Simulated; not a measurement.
**Is Zn-Pt-Pt-Zn stack of (111) layers a stable metal?**

The plan: relax Zn-Pt-Pt-Zn stack of (111) layers, check its phonons, and, if the lattice is stable, compute its Eliashberg function and ρ(T).

Program: an electronic-structure code. Level of theory: DFT LDA, scalar-relativistic, plane waves, PAW; PAW set soft_1. Results are calculated unless marked as measured.

Most raw output is cut from this account.

## Step 1: Set-up

The cell holds 4 atoms: 2 Zn and 2 Pt. Cell: a = 2.772 Å, b = 2.772 Å, c = 17.790 Å, α = 90.0°, β = 90.0°, γ = 120.0°. Vacuum lies along c.

## Step 2: Rough relaxation

Large forces or a large pressure at the start call for a first relaxation with loose thresholds.

Input file input.yaml:

```yaml
crystal:
  lattice:
    - [2.77186, 0.0, 0.0]
    - [-1.38593, 2.4005, 0.0]
    - [0.0, 0.0, 17.78964]
  atoms:
    - { symbol: Zn, position: [0.0, 0.0, 0.30916872] }
    - { symbol: Pt, position: [0.33333333, 0.66666667, 0.43638957] }
    - { symbol: Pt, position: [0.66666667, 0.33333333, 0.56361043] }
    - { symbol: Zn, position: [0.0, 0.0, 0.69083128] }
  periodic: [true, true, false]
kpoints:
  mp_grid: { grid: [9, 9, 1] }
hamiltonian:
  xc: lda
  pseudopotentials: { kind: paw, paw: { folder: soft_1 }, xc_functional: pbe }
scf:
  occupations: { method: gaussian, width: 0.1 }
output:
  forces: true
  stress: true
  eigenvalues: true
relax:
  adjacent_minimum: "off"
  f_tol: 0.05
  max_steps: 80
  cell: { stress_2d_tol: 0.02 }
```

Launch:

```console
$ dft run input.yaml --threads 4 --pin off --max-ram 12288MiB --backend cpu --events-out ev --progress --plain --runs-dir out
```

Elapsed: 18 s, on 4 threads of Arm Neoverse V1, shared host; peak memory 0.59 GiB; 65 s of CPU time.

Relaxation path:

| step | energy less that of the first step (eV) | largest force component (eV/Å) | volume (Å³) |
| --- | --- | --- | --- |
| 1 | 0.0000 | 1.2170 | 248.72 |
| 2 | -0.2325 | 0.7239 | 224.97 |
| 3 | -0.3254 | 0.2130 | 235.01 |
| 4 | -0.3448 | 0.2303 | 232.99 |
| 5 | -0.3487 | 0.0038 | 232.42 |
| 6 | -0.3487 | 0.0001 | 232.42 |
| 7* | -0.3471 | 0.0001 | 232.42 |

Relaxation steps marked * repeat the geometry before them on a plane-wave basis chosen anew for their cell, so energy and pressure can jump there.

The run keeps the 12 symmetry operations that it works with, so distortions that break them were not tested.

| cell as run | before | after | change |
| --- | --- | --- | --- |
| a (Å) | 2.772 | 2.680 | -3.3 % |
| b (Å) | 2.772 | 2.680 | -3.3 % |

The atoms that moved most (Å, along periodic axes as changes of fractional coordinates times the final cell, across vacuum about the mean position):

| atom | dx | dy | dz | length |
| --- | --- | --- | --- | --- |
| Pt3 | 0.000 | 0.000 | 0.073 | 0.073 |
| Pt2 | 0.000 | 0.000 | -0.073 | 0.073 |
| Zn4 | 0.000 | 0.000 | -0.047 | 0.047 |
| Zn1 | 0.000 | 0.000 | 0.047 | 0.047 |

Final coordinates:

```xyz
4
Lattice="2.6795 0.0000 0.0000 -1.3398 2.3205 0.0000 0.0000 0.0000 37.3793" Properties=species:S:1:pos:R:3
Zn    0.0000    0.0000    5.5467
Pt    0.0000    1.5470    7.6906
Pt    1.3398    0.7735   10.0990
Zn    0.0000    0.0000   12.2430
```

This step gave:

| Quantity | Value |
| --- | --- |
| metallic on mesh | yes |
| gap on the k-mesh | 0 eV |

The relaxation ends with a largest force component of 1.4e-4 eV/Å.

## Step 3: Relaxing cell and atoms

Lattice constant and positions set the bands and the force constants, so the cell is relaxed first.

input.yaml, the sections that differ from step 2:

```yaml
crystal:
  lattice:
    - [2.679502429, 0.0, 0.0]
    - [-1.3397512145, 2.320517173, 0.0]
    - [0.0, 0.0, 37.3792790878]
  atoms:
    - { symbol: Zn, position: [0.0, 0.0, 0.1483890534] }
    - { symbol: Pt, position: [0.3333333333, 0.6666666667, 0.2057454024] }
    - { symbol: Pt, position: [0.6666666667, 0.3333333333, 0.2701770989] }
    - { symbol: Zn, position: [0.0, 0.0, 0.3275334479] }
  periodic: [true, true, false]
kpoints:
  mp_grid: { grid: [12, 12, 1] }
relax:
  adjacent_minimum: "off"
  f_tol: 0.005
  max_steps: 80
  cell: { stress_2d_tol: 0.02 }
# hamiltonian, scf, output: as in step 2
```

The job ended after 20 s (4 threads; peak memory 0.64 GiB; 76 s of CPU time).

The steps of the relaxation:

| step | energy less that of the first step (eV) | largest force component (eV/Å) | volume (Å³) |
| --- | --- | --- | --- |
| 1 | 0.0000 | 0.0308 | 232.42 |
| 2 | -0.0004 | 0.0162 | 232.98 |
| 3 | -0.0005 | 0.0110 | 233.13 |
| 4 | -0.0005 | 0.0086 | 233.24 |
| 5 | -0.0005 | 0.0001 | 233.21 |
| 6 | -0.0006 | 0.0001 | 233.21 |

The log counts 1 steps on a newly chosen plane-wave basis, not all of them marked here; energy and pressure can jump at such steps.

| cell as run | before | after | change |
| --- | --- | --- | --- |
| a (Å) | 2.680 | 2.684 | +0.2 % |
| b (Å) | 2.680 | 2.684 | +0.2 % |

The atoms that moved most (Å, along periodic axes as changes of fractional coordinates times the final cell, across vacuum about the mean position):

| atom | dx | dy | dz | length |
| --- | --- | --- | --- | --- |
| Zn4 | 0.000 | 0.000 | -0.012 | 0.012 |
| Zn1 | 0.000 | 0.000 | 0.012 | 0.012 |

Final coordinates:

```cif
data_structure
_symmetry_space_group_name_H-M 'P 1'
_symmetry_Int_Tables_number 1
_cell_length_a 2.6840
_cell_length_b 2.6840
_cell_length_c 37.3793
_cell_angle_alpha 90.000
_cell_angle_beta 90.000
_cell_angle_gamma 120.000
_cell_volume 233.21
loop_
_atom_site_label
_atom_site_type_symbol
_atom_site_fract_x
_atom_site_fract_y
_atom_site_fract_z
_atom_site_occupancy
Zn1 Zn 0.00000 0.00000 0.14871 1
Pt2 Pt 0.33333 0.66667 0.20579 1
Pt3 Pt 0.66667 0.33333 0.27014 1
Zn4 Zn 0.00000 0.00000 0.32721 1
```

## Step 4: Relaxing tightly for phonons

Residual forces and stress shift phonon frequencies, so the cell is relaxed again, with tight thresholds and the mesh and smearing of this input.

input.yaml, the sections that differ from step 3:

```yaml
crystal:
  lattice:
    - [2.6840357709, 0.0, 0.0]
    - [-1.3420178855, 2.3244431623, 0.0]
    - [0.0, 0.0, 37.3792790878]
  atoms:
    - { symbol: Zn, position: [0.0, 0.0, 0.1487100228] }
    - { symbol: Pt, position: [0.3333333333, 0.6666666667, 0.2057874651] }
    - { symbol: Pt, position: [0.6666666667, 0.3333333333, 0.2701350362] }
    - { symbol: Zn, position: [0.0, 0.0, 0.3272124785] }
  periodic: [true, true, false]
scf:
  occupations: { method: methfessel_paxton, width: 0.2 }
relax:
  adjacent_minimum: "off"
  f_tol: 0.001
  max_steps: 60
  cell: { stress_2d_tol: 0.002 }
# kpoints, hamiltonian, output: as in step 3
```

Wall time 19 s (4 threads); peak memory 0.63 GiB; 73 s of CPU time.

Little changed from the start: no atom moved by 0.005 Å and no cell edge by 0.1 %.

## Step 5: Lattice stability: q 2×2×1, k 8×8×1

Before any scattering is computed, the phonons show whether the structure is a minimum.

Input file input.yaml:

```yaml
crystal:
  lattice:
    - [2.6828595024, 0.0, 0.0]
    - [-1.3414297512, 2.3234244839, 0.0]
    - [0.0, 0.0, 37.3792790878]
  atoms:
    - { symbol: Zn, position: [0.0, 0.0, 0.1486257034] }
    - { symbol: Pt, position: [0.3333333333, 0.6666666667, 0.2057570116] }
    - { symbol: Pt, position: [0.6666666667, 0.3333333333, 0.2701654897] }
    - { symbol: Zn, position: [0.0, 0.0, 0.3272967979] }
  periodic: [true, true, false]
kpoints:
  mp_grid: { grid: [8, 8, 1] }
hamiltonian:
  xc: lda
  pseudopotentials: { kind: paw, paw: { folder: soft_1 }, xc_functional: pbe }
scf:
  occupations: { method: methfessel_paxton, width: 0.2 }
output:
  eigenvalues: true
phonons:
  method: dfpt
  qmesh: [2, 2, 1]
  temperatures: { t_max: 1000, t_step: 50 }
  qpath:
    path:
      - [0.0, 0.0, 0.0]
      - [0.5, 0.0, 0.0]
      - [0.33333333, 0.33333333, 0.0]
      - [0.0, 0.0, 0.0]
    npoints: 10
```

It took 2.2 min on 4 threads; peak memory 0.96 GiB; 8.5 min of CPU time.

This step gave:

* share of imaginary modes in the plain interpolation between solved wavevectors: 0.0113
* highest frequency, solved or plainly interpolated: 213.9 cm⁻¹

Solved on the 2×2×1 mesh alone; all other wavevectors are interpolated. Phonon branches along the path, in cm⁻¹:

| point | branch 1 | branch 2 | branch 3 | branch 4 | branch 9 | branch 10 | branch 11 | branch 12 |
| --- | --- | --- | --- | --- | --- | --- | --- | --- |
| Γ | 0 | 0 | 0 | 34 | 76 | 97 | 172 | 177 |
| halfway | 25 | 78 | 82 | 83 | 147 | 155 | 165 | 170 |
| M | 68 | 84 | 105 | 109 | 174 | 175 | 212 | 214 |
| halfway | 66 | 79 | 120 | 121 | 169 | 171 | 206 | 207 |
| K | 72 | 72 | 120 | 122 | 186 | 186 | 186 | 191 |
| halfway | 29 | 80 | 97 | 97 | 150 | 160 | 168 | 175 |
| Γ | 0 | 0 | 0 | 34 | 76 | 97 | 172 | 177 |

Phonopy on the run's constants, 21x21x1 mesh, Gaussian sigma 2.0 cm⁻¹. Table of modes by wavenumber; read off at these points; values in 1/cm⁻¹/cell:

| wavenumber (cm⁻¹) | Pt | Zn |
| --- | --- | --- |
| -25.0 | 1.0e-4 | 4.5e-5 |
| -20.0 | 0.00694 | 0.00308 |
| -15.0 | 0.00882 | 0.00380 |
| -10.0 | 0.00157 | 6.5e-4 |
| -5.0 | 0.00153 | 6.3e-4 |
| 0.0 | 0.00201 | 7.7e-4 |
| 5.0 | 0.00265 | 0.00112 |
| 10.0 | 9.8e-4 | 3.9e-4 |
| 15.0 | 0.00429 | 0.00166 |
| 20.0 | 0.00654 | 0.00256 |
| 25.0 | 0.00404 | 0.00155 |
| 30.0 | 0.0110 | 0.00414 |
| 35.0 | 0.00913 | 0.00351 |
| 40.0 | 0.0112 | 0.00419 |
| 45.0 | 0.0181 | 0.00733 |
| 50.0 | 0.0152 | 0.00566 |
| 55.0 | 0.0200 | 0.00814 |
| 60.0 | 0.0272 | 0.0101 |
| 65.0 | 0.0355 | 0.0127 |
| 70.0 | 0.0168 | 0.0108 |
| 75.0 | 0.0275 | 0.0272 |
| 80.0 | 0.0814 | 0.0649 |
| 85.0 | 0.0515 | 0.0434 |
| 90.0 | 0.0153 | 0.0221 |
| 95.0 | 0.0183 | 0.0312 |
| 100.0 | 0.0231 | 0.0373 |
| 105.0 | 0.0250 | 0.0518 |
| 110.0 | 0.0277 | 0.0526 |
| 115.0 | 0.0288 | 0.0524 |
| 120.0 | 0.0385 | 0.0738 |
| 125.0 | 0.0541 | 0.0953 |
| 125.7 | 0.0556 | 0.0954 |
| 127.3 | 0.0514 | 0.0987 |
| 130.0 | 0.0342 | 0.0896 |
| 135.0 | 0.0382 | 0.0806 |
| 140.0 | 0.0313 | 0.0398 |
| 145.0 | 0.0307 | 0.0188 |
| 150.0 | 0.0276 | 0.0138 |
| 155.0 | 0.0278 | 0.0189 |
| 160.0 | 0.0346 | 0.0466 |
| 165.0 | 0.0479 | 0.0960 |
| 168.0 | 0.0544 | 0.107 |
| 170.0 | 0.0515 | 0.0993 |
| 175.0 | 0.0302 | 0.0355 |
| 180.0 | 0.0222 | 0.00474 |
| 185.0 | 0.0211 | 0.0031 |
| 190.0 | 0.0246 | 0.00280 |
| 195.0 | 0.0474 | 0.00426 |
| 197.3 | 0.0565 | 0.00483 |
| 200.0 | 0.0531 | 0.00437 |
| 205.0 | 0.0421 | 0.00328 |
| 210.0 | 0.0347 | 0.00255 |
| 215.0 | 0.00704 | 4.8e-4 |
| 220.0 | 2.0e-5 | 0 |
| 225.0 | 0 | 0 |

No LO-TO term; unit eigenvectors of the mass-weighted matrix. Modes at Γ, with each element's share of the kinetic energy:

| mode | frequency (cm⁻¹) | symmetry | Zn % | Pt % |
| --- | --- | --- | --- | --- |
| 1 | 0.0 | unnamed | 25 | 75 |
| 2 | 0.0 | unnamed | 25 | 75 |
| 3 | 0.0 | unnamed | 25 | 75 |
| 4 | 34.0 | Eg | 33 | 67 |
| 5 | 34.0 | Eg | 33 | 67 |
| 6 | 73.5 | Eu | 75 | 25 |
| 7 | 73.5 | Eu | 75 | 25 |
| 8 | 75.5 | Eg | 67 | 33 |
| 9 | 75.5 | Eg | 67 | 33 |
| 10 | 97.4 | A1g | 46 | 54 |
| 11 | 171.9 | A2u | 75 | 25 |
| 12 | 176.7 | A1g | 54 | 46 |

Displacements in mode 4 (34.0 cm⁻¹), the largest set to 1:
```
Zn1 -1.00 -0.98  0.00
Pt2 -0.82 -0.81  0.00
Pt3  0.82  0.81  0.00
Zn4  1.00  0.98  0.00
```

Displacements in mode 8 (75.5 cm⁻¹), the largest set to 1:
```
Zn1 -0.15  1.00  0.00
Pt2  0.06 -0.41  0.00
Pt3 -0.06  0.41  0.00
Zn4  0.15 -1.00  0.00
```

Among the solved wavevectors the lowest mode, translations apart, is 34 cm⁻¹, so these are real on this k mesh.

## Step 6: Resistivity: q 2×2×1, k 8×8×1, scattering 12×12×1

The cheapest meshes give a first estimate and the cost of a run.

input.yaml, as its differences from that of step 5:

```diff
@@ -31 +31,6 @@
     npoints: 10
+  electrical_resistivity:
+    mesh: [12, 12, 1]
+    temperatures: [20.0, 50.0, 77.0, 100.0, 150.0, 200.0, 300.0, 400.0, 600.0, 800.0]
+  superconductivity: { mesh: [12, 12, 1], eliashberg_equations: false }
+  electron_occupations: "off"
```

Run time: 2.2 min. Hardware: 4 threads; peak memory 0.98 GiB.

The run ended with an error.

The program's message: “electrical resistivity: the mode of lowest frequency at the wavevector [0.0833, 0.0833, 0.0000] is imaginary, -18.22 cm⁻¹ (written negative): every mode at the wavevectors of the force constants' own …”

The run stops because a mode is imaginary on the scattering mesh, where no scattering rate is defined; denser k meshes, other smearings and, between solved wavevectors, finer q meshes show whether the instability is real.

## Step 7: Resistivity: q 3×3×1, k 9×9×1, scattering 18×18×1

The next rung changes the q mesh, which sets the reach of the force constants and couplings; the k mesh of the density and its response; the scattering mesh, which samples the Fermi surface.

input.yaml, the sections that differ from step 6:

```yaml
kpoints:
  mp_grid: { grid: [9, 9, 1] }
phonons:
  method: dfpt
  qmesh: [3, 3, 1]
  temperatures: { t_max: 1000, t_step: 50 }
  qpath:
    path:
      - [0.0, 0.0, 0.0]
      - [0.5, 0.0, 0.0]
      - [0.33333333, 0.33333333, 0.0]
      - [0.0, 0.0, 0.0]
    npoints: 10
  electrical_resistivity:
    mesh: [18, 18, 1]
    temperatures: [20.0, 50.0, 77.0, 100.0, 150.0, 200.0, 300.0, 400.0, 600.0, 800.0]
  superconductivity: { mesh: [18, 18, 1] }
# crystal, hamiltonian, scf, output: as in step 6
```

The job ended after 6.1 min (4 threads; peak memory 2.8 GiB).

The run ended with an error.

The program's message: “electrical resistivity: the phonon self-energy gives or leaves a mode of imaginary frequency on the scattering mesh, on its own coarse k mesh or nearer the zone's centre than that mesh's first points: …”

The self-energy step leaves a mode imaginary somewhere between the solved wavevectors, and the run stops; that can be an artefact of the interpolation at long waves.

## Step 8: Resistivity: phonons by Fourier interpolation alone

The run is repeated with Fourier-interpolated phonons, which need no self-energy step.

input.yaml, as its differences from that of step 7:

```diff
@@ -35 +35,2 @@
   superconductivity: { mesh: [18, 18, 1] }
+  electron_occupations: "off"
```

Wall time 5.8 min (4 threads); peak memory 1.3 GiB.

The run ended with an error.

The program's message: “electrical resistivity: the mode of lowest frequency at the wavevector [0.0000, 0.0556, 0.0000] is imaginary, -12.82 cm⁻¹ (written negative): every mode at the wavevectors of the force constants' own …”

The run stops because a mode is imaginary on the scattering mesh, where no scattering rate is defined; denser k meshes, other smearings and, between solved wavevectors, finer q meshes show whether the instability is real.

## Step 9: Summary of results

| Quantity | Value |
| --- | --- |
| phonon run of the rows without a label of their own | LDA, q 2×2×1, k 8×8×1 |
| softest mode on the q mesh | 34 cm⁻¹ at q = (0, 0, 0) |
| highest frequency, solved or plainly interpolated | 214 cm⁻¹ |

In words: No coupling constant or resistivity was obtained: the scattering run stopped at an imaginary mode. Spin–orbit coupling, left out here, matters for Pt. The PAW files were made for PBE; under other functionals the run regenerates their frozen core. The structure was built by hand as an ordered model, and its stability against other phases was not tested.

[Logs are printed without paths, hosts, clocks, repeated set-up lines and the standing remarks that a program may print on its own settings, such as how far it seeks lower states.]

[Hosts, paths, dates, database ids (printed as entryN), source tags and the programs' standing remarks are cut or masked in the printed files.]
